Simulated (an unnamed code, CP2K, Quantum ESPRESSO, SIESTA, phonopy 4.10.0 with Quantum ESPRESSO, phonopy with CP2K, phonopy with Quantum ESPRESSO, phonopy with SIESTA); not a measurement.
SiTe, space group F-43m: vibrational modes at Γ.

Method: DFT PBE, plane waves, GBRV ultrasoft pseudopotentials (phonopy 4.10.0 with Quantum ESPRESSO 7.5). Run with X PBE, P GBRV ultrasoft, cutoff 40 Ry, smearing width 0.00735 Ry, 12×12×12 k-mesh, own relaxed cell on, 1×1×1 supercell, displacement 0.02 Å, n displaced cells 2.

No LO-TO term; unit eigenvectors of the mass-weighted matrix. Modes at Γ, with each element's share of the kinetic energy:

| mode | frequency (cm⁻¹) | symmetry | Si % | Te % |
| --- | --- | --- | --- | --- |
| 1 | 0.0 | T2 | 18 | 82 |
| 2 | 0.0 | T2 | 18 | 82 |
| 3 | 0.0 | T2 | 18 | 82 |
| 4 | 179.3 | T2 | 82 | 18 |
| 5 | 179.3 | T2 | 82 | 18 |
| 6 | 179.3 | T2 | 82 | 18 |

Displacements in mode 5 (179.3 cm⁻¹), the largest set to 1:
```
Si1  0.15  0.10  1.00
Te2 -0.03 -0.02 -0.22
```

Q: Describe the result.

2 atoms give 6 modes, of which three are translations at zero and 3 are optical. In the optical mode the centre of mass rests, so Si takes the share M(Te)/(M(Si) + M(Te)) = 82 % of the kinetic energy. The highest mode in this list at Γ, 179.3 cm⁻¹, is mostly motion of Si (82 % of the kinetic energy).

The run (Quantum ESPRESSO, forces on displaced supercells, PBE, SiTe, 2 atoms, k-mesh 12×12×12, supercell 1×1×1) took 3.2 min on 4 threads of Intel Xeon at 2.50GHz (Skylake/Cascade Lake), shared host.

[Host names and launcher messages were left out of these logs when they were recorded.]

[Logs are printed without paths, hosts, clocks, repeated set-up lines and the standing remarks that a program may print on its own settings, such as how far it seeks lower states.]

[Hosts, paths, dates, database ids (printed as entryN), source tags and the programs' standing remarks are cut or masked in the printed files.]
